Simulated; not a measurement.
Records of electronic-structure calculations.

```json
{"subject": "Cr2CCl2 MXene monolayer in a perpendicular field", "lattice_ang": [[3.1475, 0.0, -0.0], [-1.5737, 2.7258, -0.0], [0.0, 0.0, 23.1203]], "atoms": [["Cl", 0.3333, 0.6667, 0.3893], ["Cr", 0.6667, 0.3333, 0.4608], ["C", 0.0, 1.0, 0.5], ["Cr", 0.3333, 0.6667, 0.5392], ["Cl", 0.6667, 0.3333, 0.6107]], "method": "plane-wave DFT, PBE-D3(BJ), built-in PAW (and 1 further level or step)", "program": "unnamed code", "settings_of_one_run": "cutoff 420 eV, 18×18×1 k-mesh, smearing width 0.02585 eV, collinear spin, 1 layers, stack Cr2CCl2 MXene monolayer, starting moments 0 1.24 -0.12 1.24 0 μB", "cost": "4 runs, 3.2 min in all on 2 threads of AMD EPYC 9R14 (Zen 4), shared host (the runs of this entry)", "notes": "In doubt: warnings of the run leave room for a lower electronic state (in some of the runs), so energies may not be the lowest and differences between runs may mislead. The run is spin-polarised, with a total moment of 0.00 μB a cell (absolute 4.46). The program’s warnings: seeded moment not kept, stability check not made and xc potential rough in thin density. Semilocal functionals give gaps that are too small, and excitons are not included. The program flags that a lower electronic or magnetic state may exist in some of these runs, so differences between them are in doubt. The MXene’s terminations sit over the metal atoms of its far layer; the site over carbon or nitrogen, which some compounds prefer, was not run.", "results": {"gap_without_field": "0.743 eV", "ionisation_energy_upper_face": "5.13 eV", "electron_affinity_upper_face": "4.38 eV", "equivalent_conductor_thickness_atoms_held": "6.65 Å"}}
```

[Logs are printed without paths, hosts, clocks, repeated set-up lines and the standing remarks that a program may print on its own settings, such as how far it seeks lower states.]

[Hosts, paths, dates, database ids (printed as entryN), source tags and the programs' standing remarks are cut or masked in the printed files.]

[Maps of the electrostatic potential energy from the program leave out the sawtooth potential of an applied field or a dipole correction, so their vacuum need not be flat; planar profiles and work functions include it.]
